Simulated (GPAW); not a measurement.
**V K-edge XANES of VN2 (I4/mcm)**

What does one-electron theory with a core hole give for the V K edge of VN2 (I4/mcm)?

Program: GPAW 26.7.0. Level of theory: X-ray absorption from dipole matrix elements to empty bands, plane-wave PAW LDA. Results are calculated unless marked as measured.

This is a report of a sequence of runs, with most program output left out.

## 1. The starting structure

It takes space group I4/mcm (No. 140, tetragonal). Conventional cell: a = 4.301 Å, b = 4.301 Å, c = 4.983 Å, α = 90.00°, β = 90.00°, γ = 90.00°. V has 8 N at 2.13 Å nearest. Nearest to N lie 1 N at 1.40 Å and 4 V at 2.13 Å. Farther neighbours and most contacts between anions are not listed.

## 2. Ground state of the crystal

The ground state comes first: it tells whether the system has a gap, which decides how the excited electron is treated.

scf.py

```python
import numpy as np
from ase import Atoms
from ase.parallel import parprint, paropen
from gpaw import GPAW, PW, FermiDirac, Mixer, MixerDif, setup_paths
from gpaw.test import gen
setup_paths.insert(0, '.')
gen('V', name='nch1s', xcname='LDA', corehole=(1, 0, 0), write_xml=True)
from gpaw.mpi import world
world.barrier()

atoms = Atoms('V2N4',
    cell=[[-2.15075, 2.15075, 2.49135],
     [2.15075, -2.15075, 2.49135],
     [2.15075, 2.15075, -2.49135]],
    scaled_positions=[[0.75, 0.75, 0],
     [0.25, 0.25, 0],
     [0.3849, 0.1151, 0.5],
     [0.8849, 0.3849, 0.2698],
     [0.6151, 0.8849, 0.5],
     [0.1151, 0.6151, 0.7302]],
    magmoms=[2.0, -2.0, 0.0, 0.0, 0.0, 0.0],
    pbc=True)
atoms.calc = calc = GPAW(legacy_gpaw=True, mode=PW(500), xc='LDA', setups={0: 'nch1s'},
    kpts={'size': (8, 8, 8), 'gamma': True}, occupations=FermiDirac(0.05),
    charge=0, mixer=MixerDif(0.05, 8, 50), maxiter=150,
    convergence={'density': 0.0001}, txt='scf.txt')
energy = atoms.get_potential_energy() + calc.get_reference_energy()
ef = calc.get_fermi_level()
out = dict(energy=energy, fermi=ef, forces=atoms.get_forces().tolist(), magmoms=atoms.get_magnetic_moments().tolist())
parprint(f'all-electron energy {energy:.4f} eV, Fermi level {ef:.4f} eV')
ev = np.array([[calc.get_eigenvalues(k, s) for k in range(len(calc.get_ibz_k_points()))] for s in range(calc.get_number_of_spins())])
out['homo'], out['lumo'], out['counts'] = ev[ev < ef].max(), ev[ev > ef].min(), sorted(set((ev < ef).sum((0, 2)).tolist()))
out['filled'] = (ev[:, 0] < ef).sum(1).tolist()
import json
with paropen('out.json', 'w') as f:
    json.dump(out, f)
```

On the command line:

```bash
$ OMP_NUM_THREADS=1 mpirun -n 4 gpaw python scf.py
```

Wall time 51 s (4 MPI ranks of Arm Neoverse V2, shared host); peak memory 0.27 GiB.

The mesh shows no gap, so the system is treated as a metal and the core electron is put at the Fermi level (neutral cell).

## 3. Spectrum without a core hole, V atom 1

This cheap baseline ignores the attraction of the hole: it shows the absorber's empty states as they are in the ground state. The data set with a hole of occupation 0 only carries the core orbital.

The absorber has 8 N at 2.13 Å (8-fold, site symmetry 422).

xas.py

```python
import numpy as np
from ase import Atoms
from ase.parallel import parprint, paropen
from gpaw import GPAW, PW, FermiDirac, Mixer, MixerDif, setup_paths
from gpaw.test import gen
setup_paths.insert(0, '.')
gen('V', name='nch1s', xcname='LDA', corehole=(1, 0, 0), write_xml=True)
from gpaw.mpi import world
world.barrier()

atoms = Atoms('V2N4',
    cell=[[-2.15075, 2.15075, 2.49135],
     [2.15075, -2.15075, 2.49135],
     [2.15075, 2.15075, -2.49135]],
    scaled_positions=[[0.75, 0.75, 0],
     [0.25, 0.25, 0],
     [0.3849, 0.1151, 0.5],
     [0.8849, 0.3849, 0.2698],
     [0.6151, 0.8849, 0.5],
     [0.1151, 0.6151, 0.7302]],
    magmoms=[2.0, -2.0, 0.0, 0.0, 0.0, 0.0],
    pbc=True)
atoms.calc = calc = GPAW(legacy_gpaw=True, mode=PW(500), xc='LDA', setups={0: 'nch1s'},
    kpts={'size': (11, 11, 11), 'gamma': True}, occupations=FermiDirac(0.1),
    charge=0, mixer=MixerDif(0.05, 8, 50), maxiter=150,
    convergence={'density': 0.0001}, txt='scf.txt')
energy = atoms.get_potential_energy() + calc.get_reference_energy()
ef = calc.get_fermi_level()
out = dict(energy=energy, fermi=ef, forces=atoms.get_forces().tolist(), magmoms=atoms.get_magnetic_moments().tolist())
parprint(f'all-electron energy {energy:.4f} eV, Fermi level {ef:.4f} eV')
ev = np.array([[calc.get_eigenvalues(k, s) for k in range(len(calc.get_ibz_k_points()))] for s in range(calc.get_number_of_spins())])
out['homo'], out['lumo'], out['counts'] = ev[ev < ef].max(), ev[ev > ef].min(), sorted(set((ev < ef).sum((0, 2)).tolist()))
out['filled'] = (ev[:, 0] < ef).sum(1).tolist()

from ase.units import Ha
from gpaw.xas import dipole_matrix_elements
nb = int(calc.get_number_of_electrons() / 2) + 41
top = nb
nscf = calc.fixed_density(kpts={'size': (6, 6, 6), 'gamma': True},
    convergence={'eigenstates': 1.0}, txt='nscf.txt')
nscf.diagonalize_full_hamiltonian(nbands=nb)
cell = atoms.cell.array
ops = [cell.T @ U.T @ np.linalg.inv(cell.T) for U in nscf.wfs.kd.symmetry.op_scc]
E = np.arange(-25, 34, 0.1)
fwhm = np.interp(E, [4, 25], [1.01, 3.5])
Y, X, zero, highest = 0, 0, 1e9, 1e9
for spin in range(nscf.get_number_of_spins()):
    wfs = nscf.wfs
    A = dipole_matrix_elements(wfs.setups[0])
    eps = np.zeros((wfs.kd.nibzkpts, nb))
    d = np.zeros((3, A.shape[1], wfs.kd.nibzkpts, nb), complex)
    for kpt in wfs.kpt_u:
        if kpt.s == spin and 0 in kpt.P_ani:
            eps[kpt.k] = kpt.eps_n * Ha
            d[:, :, kpt.k] = (kpt.weight * wfs.nspins / 2) ** 0.5 * np.inner(A, kpt.P_ani[0])
    world.sum(eps)
    world.sum(d)
    T = np.einsum('amkn,bmkn->abkn', d, d.conj()).real
    T = sum(np.einsum('ai,ijkn,bj->abkn', R, T, R) for R in ops) / len(ops)
    empty = eps > ef
    zero, highest = min(zero, eps[empty].min()), min(highest, eps[:, top - 1].min())
    lines = [(eps, T, empty)] if spin == 0 else lines + [(eps, T, empty)]
for eps, T, empty in lines:
    f = np.einsum('aakn->akn', T).reshape(3, -1)
    x = eps.ravel() - zero
    w = np.interp(x, E, fwhm) / 2.35482
    g = np.exp(-0.5 * ((E[:, None] - x) / w) ** 2) / (w * (2 * np.pi) ** 0.5)
    Y = Y + (f * empty.ravel()) @ g.T
    X = X + (f * ~empty.ravel()) @ g.T
out.update(E=E.round(2).tolist(), xas=Y.tolist(), xes=X.tolist(), zero=zero, valid=highest - zero, nk=len(eps), nb=nb)
for i in range(0, len(E), 10):
    parprint(f'{E[i]:7.2f}', *(f'{v:10.3e}' for v in Y[:, i]))
import json
with paropen('out.json', 'w') as f:
    json.dump(out, f)
```

On the command line:

```bash
$ OMP_NUM_THREADS=1 mpirun -n 4 gpaw python xas.py
```

Run time: 2.9 min. Hardware: 4 MPI ranks; peak memory 0.52 GiB; 12 min of CPU time.

The V K spectrum, V atom 1, no core hole (energy from the lowest empty level; intensity scaled to a mean of 1 over the first 20 eV; polarised curves are means over the symmetry-equivalent atoms):

| E (eV) | isotropic | ε ⊥ c | ε ∥ c |
| --- | --- | --- | --- |
| -2.0 | 0.00 | 0.00 | 0.00 |
| -1.5 | 0.00 | 0.00 | 0.00 |
| -1.0 | 0.00 | 0.00 | 0.00 |
| -0.5 | 0.02 | 0.02 | 0.02 |
| 0.0 | 0.08 | 0.08 | 0.09 |
| 0.5 | 0.21 | 0.22 | 0.20 |
| 1.0 | 0.29 | 0.33 | 0.22 |
| 1.5 | 0.26 | 0.31 | 0.16 |
| 2.0 | 0.24 | 0.29 | 0.15 |
| 2.5 | 0.30 | 0.35 | 0.21 |
| 3.0 | 0.32 | 0.36 | 0.26 |
| 3.5 | 0.24 | 0.25 | 0.21 |
| 4.0 | 0.14 | 0.13 | 0.16 |
| 4.5 | 0.06 | 0.05 | 0.08 |
| 5.0 | 0.02 | 0.01 | 0.03 |
| 5.5 | 0.00 | 0.00 | 0.01 |
| 6.0 | 0.00 | 0.00 | 0.00 |
| 6.5 | 0.02 | 0.03 | 0.01 |
| 7.0 | 0.08 | 0.10 | 0.06 |
| 7.5 | 0.18 | 0.21 | 0.13 |
| 8.0 | 0.23 | 0.26 | 0.17 |
| 8.5 | 0.18 | 0.21 | 0.13 |
| 9.0 | 0.13 | 0.15 | 0.07 |
| 9.5 | 0.16 | 0.22 | 0.06 |
| 10.0 | 0.34 | 0.45 | 0.12 |
| 10.5 | 0.63 | 0.80 | 0.28 |
| 11.0 | 0.98 | 1.18 | 0.56 |
| 11.5 | 1.36 | 1.57 | 0.95 |
| 12.0 | 1.76 | 1.92 | 1.44 |
| 12.5 | 2.10 | 2.15 | 1.99 |
| 13.0 | 2.28 | 2.15 | 2.55 |
| 13.5 | 2.33 | 1.96 | 3.08 |
| 14.0 | 2.31 | 1.72 | 3.49 |
| 14.5 | 2.28 | 1.57 | 3.71 |
| 15.0 | 2.23 | 1.52 | 3.66 |
| 15.5 | 2.15 | 1.54 | 3.35 |
| 16.0 | 2.02 | 1.60 | 2.85 |
| 16.5 | 1.88 | 1.68 | 2.29 |
| 17.0 | 1.76 | 1.75 | 1.79 |
| 17.5 | 1.70 | 1.83 | 1.44 |
| 18.0 | 1.72 | 1.95 | 1.25 |
| 18.5 | 1.81 | 2.12 | 1.19 |
| 19.0 | 1.97 | 2.36 | 1.19 |
| 19.5 | 2.14 | 2.60 | 1.23 |
| 20.0 | 2.29 | 2.81 | 1.26 |
| 20.5 | 2.37 | 2.91 | 1.29 |
| 21.0 | 2.36 | 2.88 | 1.32 |
| 21.5 | 2.26 | 2.72 | 1.35 |
| 22.0 | 2.08 | 2.43 | 1.37 |
| 22.5 | 1.85 | 2.07 | 1.39 |
| 23.0 | 1.60 | 1.70 | 1.41 |
| 23.5 | 1.39 | 1.38 | 1.42 |
| 24.0 | 1.24 | 1.14 | 1.43 |
| 24.5 | 1.15 | 0.99 | 1.46 |
| 25.0 | 1.11 | 0.92 | 1.50 |
| 25.5 | 1.11 | 0.90 | 1.54 |
| 26.0 | 1.12 | 0.90 | 1.57 |
| 26.5 | 1.13 | 0.92 | 1.56 |
| 27.0 | 1.13 | 0.94 | 1.53 |
| 27.5 | 1.13 | 0.96 | 1.46 |
| 28.0 | 1.12 | 0.99 | 1.38 |
| 28.5 | 1.12 | 1.04 | 1.30 |
| 29.0 | 1.13 | 1.08 | 1.23 |
| 29.5 | 1.14 | 1.12 | 1.17 |
| 30.0 | 1.14 | 1.15 | 1.12 |
| 30.5 | 1.13 | 1.16 | 1.07 |
| 31.0 | 1.12 | 1.16 | 1.03 |
| 31.5 | 1.09 | 1.15 | 0.98 |
| 32.0 | 1.06 | 1.12 | 0.92 |

Main maxima below 30 eV (height): 1.1 eV (0.29), 2.8 eV (0.33), 8.0 eV (0.23), 13.5 eV (2.33) and 20.7 eV (2.38). A K edge sees empty p states. The first eV above the zero hold little dipole weight, as the lowest empty bands are of d character; the main edge, of 4p character, rises through 0.6 near 10 eV above the zero.

The same matrix elements for filled bands give the V K emission of V atom 1 (ground-state approximation; energy from the lowest empty level, largest value 1):

| E (eV) | emission |
| --- | --- |
| -24.00 | 0.00 |
| -23.25 | 0.00 |
| -22.50 | 0.00 |
| -21.75 | 0.04 |
| -21.00 | 0.25 |
| -20.25 | 0.46 |
| -19.50 | 0.20 |
| -18.75 | 0.02 |
| -18.00 | 0.00 |
| -17.25 | 0.00 |
| -16.50 | 0.00 |
| -15.75 | 0.00 |
| -15.00 | 0.00 |
| -14.25 | 0.05 |
| -13.50 | 0.39 |
| -12.75 | 0.96 |
| -12.00 | 0.39 |
| -11.25 | 0.02 |
| -10.50 | 0.02 |
| -9.75 | 0.22 |
| -9.00 | 0.63 |
| -8.25 | 0.73 |
| -7.50 | 0.51 |
| -6.75 | 0.43 |
| -6.00 | 0.41 |
| -5.25 | 0.49 |
| -4.50 | 0.63 |
| -3.75 | 0.86 |
| -3.00 | 0.99 |
| -2.25 | 0.48 |
| -1.50 | 0.13 |
| -0.75 | 0.07 |
| 0.00 | 0.02 |
| 0.75 | 0.00 |
| 1.50 | 0.00 |
| 2.25 | 0.00 |
| 3.00 | 0.00 |

Emission maxima: -20.2 eV (0.46), -12.8 eV (0.96), -8.4 eV (0.75) and -3.2 eV (1.00).

## 4. Reference energy of the supercell

The photon energy needs a difference of total energies, so the cell and mesh of the coming hole run are first run without a hole.

scf.py: that of step 2 with these lines changed.

```diff
@@ -10,16 +10,34 @@
 
-atoms = Atoms('V2N4',
-    cell=[[-2.15075, 2.15075, 2.49135],
-     [2.15075, -2.15075, 2.49135],
-     [2.15075, 2.15075, -2.49135]],
-    scaled_positions=[[0.75, 0.75, 0],
-     [0.25, 0.25, 0],
-     [0.3849, 0.1151, 0.5],
-     [0.8849, 0.3849, 0.2698],
-     [0.6151, 0.8849, 0.5],
-     [0.1151, 0.6151, 0.7302]],
-    magmoms=[2.0, -2.0, 0.0, 0.0, 0.0, 0.0],
+atoms = Atoms('V8N16',
+    cell=[[4.3015, 4.3015, 0],
+     [-4.3015, 4.3015, 0],
+     [0, 4.3015, 4.9827]],
+    scaled_positions=[[0.625, 0.625, 0.75],
+     [0.125, 0.125, 0.75],
+     [0.875, 0.375, 0.25],
+     [0.375, 0.875, 0.25],
+     [0.875, 0.875, 0.25],
+     [0.375, 0.375, 0.25],
+     [0.125, 0.625, 0.75],
+     [0.625, 0.125, 0.75],
+     [0.25, 0.1349, 0],
+     [0.75, 0.6349, 0],
+     [0.5, 0.8849, 0.5],
+     [0, 0.3849, 0.5],
+     [0.8849, 0, 0.5],
+     [0.3849, 0.5, 0.5],
+     [0.1349, 0.75, 0],
+     [0.6349, 0.25, 0],
+     [0, 0.6151, 0.5],
+     [0.5, 0.1151, 0.5],
+     [0.25, 0.3651, 0],
+     [0.75, 0.8651, 0],
+     [0.3651, 0.75, 0],
+     [0.8651, 0.25, 0],
+     [0.6151, 0.5, 0.5],
+     [0.1151, 0, 0.5]],
+    magmoms=[2.0, 2.0, 2.0, 2.0, -2.0, -2.0, -2.0, -2.0, 0.0, 0.0, 0.0, 0.0, 0.0, 0.0, 0.0, 0.0, 0.0, 0.0, 0.0, 0.0, 0.0, 0.0, 0.0, 0.0],
     pbc=True)
 atoms.calc = calc = GPAW(legacy_gpaw=True, mode=PW(500), xc='LDA', setups={0: 'nch1s'},
-    kpts={'size': (8, 8, 8), 'gamma': True}, occupations=FermiDirac(0.05),
+    kpts={'size': (3, 3, 3), 'gamma': True}, occupations=FermiDirac(0.1),
     charge=0, mixer=MixerDif(0.05, 8, 50), maxiter=150,
```

On the command line:

```bash
$ OMP_NUM_THREADS=1 mpirun -n 4 gpaw python scf.py
```

The job ended after 2.5 min (4 MPI ranks; peak memory 0.43 GiB).

Reference energy: -229901.705 eV with the cores included.

## 5. Spectrum with XCH, V atom 1

The holes are 6.1 Å apart. In GPAW the data set carries the hole's charge, so charge=0 means a charged cell and charge=-1 a neutral one. The excited electron is kept in the cell, where it fills the lowest empty states and screens the hole. After the field has converged, empty bands are computed with the density fixed and the dipole matrix elements are summed.

xas.py: that of step 3 with these lines changed.

```diff
@@ -6,3 +6,3 @@
 setup_paths.insert(0, '.')
-gen('V', name='nch1s', xcname='LDA', corehole=(1, 0, 0), write_xml=True)
+gen('V', name='fch1s', xcname='LDA', corehole=(1, 0, 1), write_xml=True)
 from gpaw.mpi import world
@@ -10,17 +10,35 @@
 
-atoms = Atoms('V2N4',
-    cell=[[-2.15075, 2.15075, 2.49135],
-     [2.15075, -2.15075, 2.49135],
-     [2.15075, 2.15075, -2.49135]],
-    scaled_positions=[[0.75, 0.75, 0],
-     [0.25, 0.25, 0],
-     [0.3849, 0.1151, 0.5],
-     [0.8849, 0.3849, 0.2698],
-     [0.6151, 0.8849, 0.5],
-     [0.1151, 0.6151, 0.7302]],
-    magmoms=[2.0, -2.0, 0.0, 0.0, 0.0, 0.0],
+atoms = Atoms('V8N16',
+    cell=[[4.3015, 4.3015, 0],
+     [-4.3015, 4.3015, 0],
+     [0, 4.3015, 4.9827]],
+    scaled_positions=[[0.625, 0.625, 0.75],
+     [0.125, 0.125, 0.75],
+     [0.875, 0.375, 0.25],
+     [0.375, 0.875, 0.25],
+     [0.875, 0.875, 0.25],
+     [0.375, 0.375, 0.25],
+     [0.125, 0.625, 0.75],
+     [0.625, 0.125, 0.75],
+     [0.25, 0.1349, 0],
+     [0.75, 0.6349, 0],
+     [0.5, 0.8849, 0.5],
+     [0, 0.3849, 0.5],
+     [0.8849, 0, 0.5],
+     [0.3849, 0.5, 0.5],
+     [0.1349, 0.75, 0],
+     [0.6349, 0.25, 0],
+     [0, 0.6151, 0.5],
+     [0.5, 0.1151, 0.5],
+     [0.25, 0.3651, 0],
+     [0.75, 0.8651, 0],
+     [0.3651, 0.75, 0],
+     [0.8651, 0.25, 0],
+     [0.6151, 0.5, 0.5],
+     [0.1151, 0, 0.5]],
+    magmoms=[2.0, 2.0, 2.0, 2.0, -2.0, -2.0, -2.0, -2.0, 0.0, 0.0, 0.0, 0.0, 0.0, 0.0, 0.0, 0.0, 0.0, 0.0, 0.0, 0.0, 0.0, 0.0, 0.0, 0.0],
     pbc=True)
-atoms.calc = calc = GPAW(legacy_gpaw=True, mode=PW(500), xc='LDA', setups={0: 'nch1s'},
-    kpts={'size': (11, 11, 11), 'gamma': True}, occupations=FermiDirac(0.1),
-    charge=0, mixer=MixerDif(0.05, 8, 50), maxiter=150,
+atoms.calc = calc = GPAW(legacy_gpaw=True, mode=PW(500), xc='LDA', setups={0: 'fch1s'},
+    kpts={'size': (3, 3, 3), 'gamma': True}, occupations=FermiDirac(0.1),
+    charge=-1, mixer=MixerDif(0.05, 8, 50), maxiter=150,
     convergence={'density': 0.0001}, txt='scf.txt')
@@ -36,10 +54,9 @@
 from gpaw.xas import dipole_matrix_elements
-nb = int(calc.get_number_of_electrons() / 2) + 41
-top = nb
-nscf = calc.fixed_density(kpts={'size': (6, 6, 6), 'gamma': True},
-    convergence={'eigenstates': 1.0}, txt='nscf.txt')
-nscf.diagonalize_full_hamiltonian(nbands=nb)
+nb = int(calc.get_number_of_electrons() / 2) + 153
+top, nb = nb, nb + 8 + nb // 12
+nscf = calc.fixed_density(kpts={'size': (4, 4, 4), 'gamma': True}, nbands=nb,
+    convergence={'bands': top, 'eigenstates': 1e-5}, maxiter=60, txt='nscf.txt')
 cell = atoms.cell.array
 ops = [cell.T @ U.T @ np.linalg.inv(cell.T) for U in nscf.wfs.kd.symmetry.op_scc]
-E = np.arange(-25, 34, 0.1)
+E = np.arange(-6, 34, 0.1)
 fwhm = np.interp(E, [4, 25], [1.01, 3.5])
```

On the command line:

```bash
$ OMP_NUM_THREADS=1 mpirun -n 4 gpaw python xas.py
```

Elapsed: 9.3 min, on 4 MPI ranks; peak memory 0.99 GiB.

(Continued in part 2 of 2.)

[Logs are printed without paths, hosts, clocks, repeated set-up lines and the standing remarks that a program may print on its own settings, such as how far it seeks lower states.]

[Hosts, paths, dates, database ids (printed as entryN), source tags and the programs' standing remarks are cut or masked in the printed files.]

[Lists of maxima count a maximum above −3 eV only where it reaches 4 % of the highest in the window and stands out from its surroundings by 2 % of it (1.5 % where it reaches 55 %); shoulders and weaker maxima are passed over, and of the rest the first, up to two pre-edge ones and the few strongest are named.]
